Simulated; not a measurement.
Records of electronic-structure calculations.

## Simulated STM of Cr(100)-p(2x2)-Tl surface alloy

The cell holds 20 atoms: 19 Cr and 1 Tl. Its edges and angles: a = 5.760 Å, b = 5.760 Å, c = 23.156 Å, α = 90.0°, β = 90.0°, γ = 90.0°. Vacuum lies along c.

| Quantity | Value |
| --- | --- |
| method | plane-wave DFT, PBE-D3(BJ), built-in PAW; Tersoff-Hamann images (and 2 further levels or steps) |
| program | unnamed code |
| settings of one run | cutoff 420 eV, 10×10×1 k-mesh, Fermi-Dirac occupations, smearing width 0.05 eV, collinear spin, surface Cr(100)-p(2x2)-Tl surface alloy, biases (-0.3, -1, -2, 0.3, 1, 2) V, heights (2.5, 4) Å, starting moments on Cr, summing to 6 μB |
| cost | 4 runs, 32 min in all on 8 threads of Arm Neoverse N1, shared host (the runs of this entry) |
| notes | The run is spin-polarised, with a total moment of 12.30 μB a cell (absolute 38.85). The program’s warnings: moment headroom below auto and xc potential rough in thin density. The in-plane cell was held at the value typed in, not relaxed. Spin-orbit coupling is left out, which matters for the bands of elements this heavy. |
| work function | 4.05 eV |
| filled states, sample bias -0.3 V, setpoint the mean density at 2.5 Å | corrugation 0.33 Å, highest over Tl |
| filled states, sample bias -0.3 V, setpoint the mean density at 4 Å | corrugation 0.11 Å, highest over Tl |
| filled states, sample bias -1 V, setpoint the mean density at 2.5 Å | corrugation 0.59 Å, highest over Tl |
| filled states, sample bias -1 V, setpoint the mean density at 4 Å | corrugation 0.35 Å, highest over Tl |
| filled states, sample bias -2 V, setpoint the mean density at 2.5 Å | corrugation 0.76 Å, highest over Tl |
| filled states, sample bias -2 V, setpoint the mean density at 4 Å | corrugation 0.48 Å, highest over Tl |
| empty states, sample bias +0.3 V, setpoint the mean density at 2.5 Å | corrugation 0.61 Å, highest over Tl |
| empty states, sample bias +0.3 V, setpoint the mean density at 4 Å | corrugation 0.38 Å, highest over Tl |
| empty states, sample bias +1 V, setpoint the mean density at 2.5 Å | corrugation 0.50 Å, highest over Tl |
| empty states, sample bias +1 V, setpoint the mean density at 4 Å | corrugation 0.33 Å, highest over Tl |
| empty states, sample bias +2 V, setpoint the mean density at 2.5 Å | corrugation 0.62 Å, highest over Tl |
| empty states, sample bias +2 V, setpoint the mean density at 4 Å | corrugation 0.40 Å, highest over Tl |

The bright spots lie over Tl in the filled states and over Tl in the empty states, with corrugations from 0.11 to 0.76 Å. Between 3 and 5 Å the density falls as exp(−2κz) with κ from 0.95 to 1.15 Å⁻¹, so the current drops by a factor of 6.7 to 10.0 per ångström.

## Simulated STM of Ag(100)-p(2x2)-O, top site

The cell holds 17 atoms: 16 Ag and 1 O. Its edges and angles: a = 5.784 Å, b = 5.784 Å, c = 25.287 Å, α = 90.0°, β = 90.0°, γ = 90.0°. Vacuum lies along c.

* method: plane-wave DFT, PBE, built-in PAW; Tersoff-Hamann images (and 1 further level or step)
* program: unnamed code
* settings of one run: cutoff 420 eV, 10×10×1 k-mesh, Fermi-Dirac occupations, smearing width 0.05 eV, surface Ag(100)-p(2x2)-O, top site, biases (-0.1, -0.5, -1, 0.1, 0.5, 1) V, heights (3.5) Å
* cost: 4 runs, 6.8 min in all on 8 threads of Arm Neoverse N1, shared host (the runs of this entry)
* notes: The program’s warnings: xc potential rough in thin density. Windows of 0.1 eV or less hold few states of the mesh, so their images are sensitive to sampling. The in-plane cell was held at the value typed in, not relaxed. Spin-orbit coupling is left out, which matters for the bands of elements this heavy.
* work function: 6.43 eV
* filled states, sample bias -0.1 V, setpoint the mean density at 3.5 Å: corrugation 0.86 Å, highest 1.3 Å off the nearest upper atom (O)
* filled states, sample bias -0.5 V, setpoint the mean density at 3.5 Å: corrugation 1.5 Å, highest over O
* filled states, sample bias -1 V, setpoint the mean density at 3.5 Å: corrugation 1.2 Å, highest over O
* empty states, sample bias +0.1 V, setpoint the mean density at 3.5 Å: corrugation 1.5 Å, highest over O
* empty states, sample bias +0.5 V, setpoint the mean density at 3.5 Å: corrugation 0.98 Å, highest over O
* empty states, sample bias +1 V, setpoint the mean density at 3.5 Å: corrugation 0.82 Å, highest over O

The bright spots lie over a site between the upper atoms or, by bias and height, over O in the filled states and over O in the empty states, with corrugations from 0.82 to 1.5 Å. Between 3 and 5 Å the density falls as exp(−2κz) with κ from 1.33 to 1.53 Å⁻¹, so the current drops by a factor of 14 to 21 per ångström.

[Hosts, paths, dates, database ids (printed as entryN), source tags and the programs' standing remarks are cut or masked in the printed files.]
